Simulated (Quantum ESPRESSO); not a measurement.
# InH (Pm-3m): from the cell to the phonon bands

How does InH (Pm-3m) vibrate, and is this structure a minimum?

Main program and level: Quantum ESPRESSO 7.5; DFT LDA, scalar-relativistic, plane waves, PseudoDojo norm-conserving pseudopotentials.

The structure was built from a prototype and need not be the compound's stable phase.

**1. Set-up**

It takes space group Pm-3m (No. 221, cubic). The conventional cell has a = 3.242 Å, b = 3.242 Å, c = 3.242 Å, α = 90.00°, β = 90.00°, γ = 90.00°. In has 8 H at 2.81 Å nearest. Nearest to H lie 8 In at 2.81 Å. Farther neighbours are not listed.

**2. A first look**

A cheap run with smearing and empty bands tells whether the crystal has a gap, which decides between fixed occupations and smearing later on.

Contents of probe.in:

```
 &control
    calculation='scf',
    prefix='x',
    outdir='./tmp',
    pseudo_dir='./pseudo',
    tprnfor=.true.,
    tstress=.true.,
    verbosity='high',
 /
 &system
    ibrav=1,
    celldm(1)=6.12724799,
    nat=2,
    ntyp=2,
    ecutwfc=74.0,
    occupations='smearing',
    smearing='gaussian',
    degauss=0.01,
 /
 &electrons
    conv_thr=1.0d-07,
    mixing_beta=0.7,
    electron_maxstep=100,
 /
ATOMIC_SPECIES
 In    114.8180  In.upf
 H       1.0080  H.upf
ATOMIC_POSITIONS crystal
 In     0.000000000   0.000000000   0.000000000
 H      0.500000000   0.500000000   0.500000000
K_POINTS automatic
 6 6 6 0 0 0
```

Command:

```bash
OMP_NUM_THREADS=1 mpirun -n 4 pw.x -nk 4 -in probe.in > probe.out
```

What it wrote:

```text
[banners, grids, parts of the stress and lines that vanish by symmetry left out]
Program PWSCF v.7.5
     bravais-lattice index     =            1
     lattice parameter (alat)  =       6.1272  a.u.
[...]
kinetic-energy cutoff     =      74.0000  Ry
     charge density cutoff     =     296.0000  Ry
     scf convergence threshold =      1.0E-07
[...]
Exchange-correlation= SLA  PW   NOGX NOGC
                           (   1   4   0   0   0   0   0)
[...]
48 Sym. Ops., with inversion, found
[...]
(     0          1          0      )
                  (     0          0          1      )
[...]
(  0.0000000  1.0000000  0.0000000 )
                  (  0.0000000  0.0000000  1.0000000 )
[...]
(     0         -1          0      )
                  (     0          0          1      )
[...]
(  0.0000000 -1.0000000  0.0000000 )
[...]
(     0          0          1      )
                  (     1          0          0      )
[...]
( -1.0000000  0.0000000  0.0000000 )
                  (  0.0000000  1.0000000  0.0000000 )
[...]
number of k points=    20  Gaussian smearing, width (Ry)=  0.0100
[...]
End of self-consistent calculation
[...]
the Fermi energy is     7.4774 ev
!    total energy              =    -133.56375517 Ry
[...]
convergence has been achieved in   6 iterations
[...]
atom    1 type  1   force =     0.00000000    0.00000000    0.00000000
     atom    2 type  2   force =     0.00000000    0.00000000    0.00000000
[...]
Total force =     0.000000     Total SCF correction =     0.000000
[...]
total   stress  (Ry/bohr**3)                   (kbar)     P=      -64.80
[...]
XML data file, charge density, pseudopotentials, collected wavefunctions

   JOB DONE.
```

It took 2.5 s on 4 MPI ranks of Intel Xeon 6975P-C (Granite Rapids), shared host; 8.8 s of CPU time.

This step gave:

| Quantity | Value |
| --- | --- |
| volume per atom | 17.04 Å³ |
| pressure | -6.480 GPa |
| gap on the k-mesh | 0 eV |

No gap opens on this mesh, so smearing is kept; the start stands at -6.5 GPa.

**3. Relaxing the cell and atoms**

The relaxation runs at a cutoff a fifth above that of the response, since stress converges more slowly with the basis than frequencies do. Forces and stress are brought to rest with tight thresholds.

Contents of relax.in:

```
 &control
    calculation='vc-relax',
    prefix='x',
    outdir='./tmp',
    pseudo_dir='./pseudo',
    tprnfor=.true.,
    tstress=.true.,
    forc_conv_thr=2.0d-05,
    etot_conv_thr=1.0d-07,
    nstep=40,
 /
 &system
    ibrav=1,
    celldm(1)=6.12724799,
    nat=2,
    ntyp=2,
    ecutwfc=89,
    occupations='smearing',
    smearing='mv',
    degauss=0.02,
 /
 &electrons
    conv_thr=1.0d-11,
    mixing_beta=0.7,
    electron_maxstep=100,
 /
 &ions
 /
 &cell
    press_conv_thr=0.2,
 /
ATOMIC_SPECIES
 In    114.8180  In.upf
 H       1.0080  H.upf
ATOMIC_POSITIONS crystal
 In     0.000000000   0.000000000   0.000000000
 H      0.500000000   0.500000000   0.500000000
K_POINTS automatic
 12 12 12 0 0 0
```

Command:

```bash
OMP_NUM_THREADS=1 mpirun -n 4 pw.x -nk 4 -in relax.in > relax.out
```

What it wrote:

```text
[banners, grids, parts of the stress and lines that vanish by symmetry left out]
[banner, memory and clock lines left out]
Program PWSCF v.7.5

[...]
kinetic-energy cutoff     =      89.0000  Ry
     charge density cutoff     =     356.0000  Ry
     scf convergence threshold =      1.0E-11
[...]
energy convergence thresh.=      1.0E-07
     force convergence thresh. =      2.0E-05
     press convergence thresh. =      2.0E-01
     Exchange-correlation= SLA  PW   NOGX NOGC
                           (   1   4   0   0   0   0   0)
[...]
48 Sym. Ops., with inversion, found
[...]
number of k points=    84  Marzari-Vanderbilt smearing, width (Ry)=  0.0200
[...]
End of self-consistent calculation
[...]
the Fermi energy is     7.3287 ev
!    total energy              =    -133.56328821 Ry
[...]
convergence has been achieved in   9 iterations
[...]
atom    1 type  1   force =     0.00000000    0.00000000    0.00000000
     atom    2 type  2   force =     0.00000000    0.00000000    0.00000000
     Total force =     0.000000     Total SCF correction =     0.000000
[...]
total   stress  (Ry/bohr**3)                   (kbar)     P=      -57.76
[...]
number of bfgs steps    =   0
[...]
CELL_PARAMETERS (alat=  6.12724799)
[...]
ATOMIC_POSITIONS (crystal)
In               0.0000000000        0.0000000000        0.0000000000
H                0.5000000000        0.5000000000        0.5000000000
[...]
New effective cutoffs (rho, wfc):  362.51   90.77
[...]
End of self-consistent calculation
[...]
the Fermi energy is     7.6591 ev
!    total energy              =    -133.56578796 Ry
[...]
convergence has been achieved in   6 iterations
[...]
atom    1 type  1   force =     0.00000000    0.00000000    0.00000000
     atom    2 type  2   force =     0.00000000    0.00000000    0.00000000
     Total force =     0.000000     Total SCF correction =     0.000000
[...]
total   stress  (Ry/bohr**3)                   (kbar)     P=      -51.57
[...]
number of bfgs steps    =   1
[...]
WARNING: bfgs curvature condition failed, Theta= 0.914
[...]
CELL_PARAMETERS (alat=  6.12724799)
[...]
ATOMIC_POSITIONS (crystal)
In               0.0000000000        0.0000000000        0.0000000000
H                0.5000000000        0.5000000000        0.5000000000
[...]
New effective cutoffs (rho, wfc):  373.53   93.53
[...]
End of self-consistent calculation
[...]
the Fermi energy is     8.1660 ev
!    total energy              =    -133.56883007 Ry
[...]
convergence has been achieved in   7 iterations
[...]
atom    1 type  1   force =     0.00000000    0.00000000    0.00000000
     atom    2 type  2   force =     0.00000000    0.00000000    0.00000000
     Total force =     0.000000     Total SCF correction =     0.000000
[...]
total   stress  (Ry/bohr**3)                   (kbar)     P=      -38.86
[...]
number of bfgs steps    =   2
[...]
CELL_PARAMETERS (alat=  6.12724799)
[...]
ATOMIC_POSITIONS (crystal)
[...]
New effective cutoffs (rho, wfc):  391.04   97.91
[...]
End of self-consistent calculation
[...]
the Fermi energy is     9.0130 ev
!    total energy              =    -133.57140389 Ry
[...]
convergence has been achieved in   8 iterations
[...]
atom    1 type  1   force =     0.00000000    0.00000000    0.00000000
     atom    2 type  2   force =     0.00000000    0.00000000    0.00000000
     Total force =     0.000000     Total SCF correction =     0.000000
[...]
total   stress  (Ry/bohr**3)                   (kbar)     P=      -13.07
[...]
number of bfgs steps    =   3
[...]
CELL_PARAMETERS (alat=  6.12724799)
[...]
ATOMIC_POSITIONS (crystal)
[...]
New effective cutoffs (rho, wfc):  399.76  100.10
[...]
End of self-consistent calculation
[...]
the Fermi energy is     9.4621 ev
!    total energy              =    -133.57165380 Ry
[...]
convergence has been achieved in   7 iterations
[...]
atom    1 type  1   force =     0.00000000    0.00000000    0.00000000
     atom    2 type  2   force =     0.00000000    0.00000000    0.00000000
     Total force =     0.000000     Total SCF correction =     0.000000
[...]
total   stress  (Ry/bohr**3)                   (kbar)     P=        2.17
[...]
number of bfgs steps    =   4
[...]
CELL_PARAMETERS (alat=  6.12724799)
[...]
ATOMIC_POSITIONS (crystal)
[...]
New effective cutoffs (rho, wfc):  398.52   99.79
[...]
End of self-consistent calculation
[...]
the Fermi energy is     9.3977 ev
!    total energy              =    -133.57166006 Ry
[...]
convergence has been achieved in   6 iterations
[...]
atom    1 type  1   force =     0.00000000    0.00000000    0.00000000
     atom    2 type  2   force =     0.00000000    0.00000000    0.00000000
     Total force =     0.000000     Total SCF correction =     0.000000
[...]
total   stress  (Ry/bohr**3)                   (kbar)     P=       -0.10
[...]
number of bfgs steps    =   5
[...]
CELL_PARAMETERS (alat=  6.12724799)
[...]
ATOMIC_POSITIONS (crystal)
[...]
New effective cutoffs (rho, wfc):  398.58   99.80
[...]
End of self-consistent calculation
[...]
the Fermi energy is     9.4006 ev
!    total energy              =    -133.57166007 Ry
[...]
convergence has been achieved in   4 iterations
[...]
atom    1 type  1   force =     0.00000000    0.00000000    0.00000000
     atom    2 type  2   force =     0.00000000    0.00000000    0.00000000
     Total force =     0.000000     Total SCF correction =     0.000000
[...]
total   stress  (Ry/bohr**3)                   (kbar)     P=       -0.00
[...]
bfgs converged in   7 scf cycles and   6 bfgs steps
[...]
End of BFGS Geometry Optimization
     Final enthalpy           =    -133.5716600695 Ry
     File ./tmp/x.bfgs deleted, as requested
[...]
CELL_PARAMETERS (alat=  6.12724799)
[...]
ATOMIC_POSITIONS (crystal)
In               0.0000000000        0.0000000000        0.0000000000
H                0.5000000000        0.5000000000        0.5000000000
[...]
Final scf calculation at the relaxed structure.
[...]
kinetic-energy cutoff     =      89.0000  Ry
     charge density cutoff     =     356.0000  Ry
     scf convergence threshold =      1.0E-13
[...]
press convergence thresh. =      2.0E-01
     Exchange-correlation= SLA  PW   NOGX NOGC
                           (   1   4   0   0   0   0   0)
[...]
48 Sym. Ops., with inversion, found
[...]
number of k points=    84  Marzari-Vanderbilt smearing, width (Ry)=  0.0200
[...]
c_bands:  1 eigenvalues not converged
[...]
End of self-consistent calculation
[...]
the Fermi energy is     9.4006 ev
!    total energy              =    -133.57164893 Ry
[...]
convergence has been achieved in  10 iterations
[...]
atom    1 type  1   force =     0.00000000    0.00000000    0.00000000
     atom    2 type  2   force =     0.00000000    0.00000000    0.00000000
     Total force =     0.000000     Total SCF correction =     0.000000
[...]
total   stress  (Ry/bohr**3)                   (kbar)     P=        0.09
[...]
XML data file, charge density, pseudopotentials, collected wavefunctions
```

Run time: 47 s. Hardware: 4 MPI ranks.

Step by step:

| step | energy less that of the first step (eV) | largest force (eV/Å) | pressure (GPa) | volume (Å³) |
| --- | --- | --- | --- | --- |
| 1 | 0.0000 | 0.0000 | -5.78 | 34.09 |
| 2 | -0.0340 | 0.0000 | -5.16 | 33.09 |
| 3 | -0.0754 | 0.0000 | -3.89 | 31.64 |
| 4 | -0.1104 | 0.0000 | -1.31 | 29.54 |
| 5 | -0.1138 | 0.0000 | 0.22 | 28.58 |
| 6 | -0.1139 | 0.0000 | -0.01 | 28.71 |
| 7 | -0.1139 | 0.0000 | 0.00 | 28.70 |
| 8 | -0.1138 | 0.0000 | 0.01 | 28.70 |

| conventional cell, symmetrised | before | after | change |
| --- | --- | --- | --- |
| a (Å) | 3.242 | 3.062 | -5.6 % |
| b (Å) | 3.242 | 3.062 | -5.6 % |
| c (Å) | 3.242 | 3.062 | -5.6 % |
| volume (Å³/atom) | 17.04 | 14.35 | -15.8 % |

The relaxed structure:

```
In H
1.0
     3.06184    0.00000    0.00000
     0.00000    3.06184    0.00000
     0.00000    0.00000    3.06184
In H
1 1
Direct
  0.00000 0.00000 0.00000
  0.50000 0.50000 0.50000
```

The last row of the table of steps is pw.x's closing run on a basis chosen anew for the final cell, so its energy can jump.

Numbers from this step:

```yaml
volume_per_atom: 14.35 Å³
pressure: 0.009 GPa
```

The volume changes by -15.8 % from the cell with which this run began.

**4. Ground state**

Perturbation theory inherits every error of the wavefunctions, so the threshold is set near the limit of the arithmetic. Smearing stays on, as the first look found no gap above 0.3 eV.

Contents of scf.in:

```
 &control
    calculation='scf',
    prefix='x',
    outdir='./tmp',
    pseudo_dir='./pseudo',
    tprnfor=.true.,
    tstress=.true.,
 /
 &system
    ibrav=1,
    celldm(1)=5.78603705,
    nat=2,
    ntyp=2,
    ecutwfc=74.0,
    occupations='smearing',
    smearing='mv',
    degauss=0.02,
 /
 &electrons
    conv_thr=1.0d-12,
    mixing_beta=0.7,
    electron_maxstep=100,
 /
ATOMIC_SPECIES
 In    114.8180  In.upf
 H       1.0080  H.upf
ATOMIC_POSITIONS crystal
 In     0.000000000   0.000000000   0.000000000
 H      0.500000000   0.500000000   0.500000000
K_POINTS automatic
 12 12 12 0 0 0
```

Command:

```bash
OMP_NUM_THREADS=1 mpirun -n 4 pw.x -nk 4 -in scf.in > scf.out
```

What it wrote:

```text
[banners, grids, parts of the stress and lines that vanish by symmetry left out]
[banner, memory and clock lines left out]
Program PWSCF v.7.5

[...]
kinetic-energy cutoff     =      74.0000  Ry
     charge density cutoff     =     296.0000  Ry
     scf convergence threshold =      1.0E-12
[...]
Exchange-correlation= SLA  PW   NOGX NOGC
                           (   1   4   0   0   0   0   0)
[...]
48 Sym. Ops., with inversion, found
[...]
number of k points=    84  Marzari-Vanderbilt smearing, width (Ry)=  0.0200
[...]
End of self-consistent calculation
[...]
the Fermi energy is     9.4006 ev
!    total energy              =    -133.57161531 Ry
[...]
convergence has been achieved in   9 iterations
[...]
atom    1 type  1   force =     0.00000000    0.00000000    0.00000000
     atom    2 type  2   force =     0.00000000    0.00000000    0.00000000
     Total force =     0.000000     Total SCF correction =     0.000000
[...]
total   stress  (Ry/bohr**3)                   (kbar)     P=       -0.06
[...]
XML data file, charge density, pseudopotentials, collected wavefunctions
```

Run time: 4.4 s. Hardware: 4 MPI ranks.

Read from the output:

- pressure: -0.006000 GPa

The cell stands at -0.0060 GPa, close enough for phonons.

(Continued in part 2 of 3.)

[Host names and launcher messages were left out of these logs when they were recorded.]

[Logs are printed without paths, hosts, clocks, repeated set-up lines and the standing remarks that a program may print on its own settings, such as how far it seeks lower states.]

[Hosts, paths, dates, database ids (printed as entryN), source tags and the programs' standing remarks are cut or masked in the printed files.]
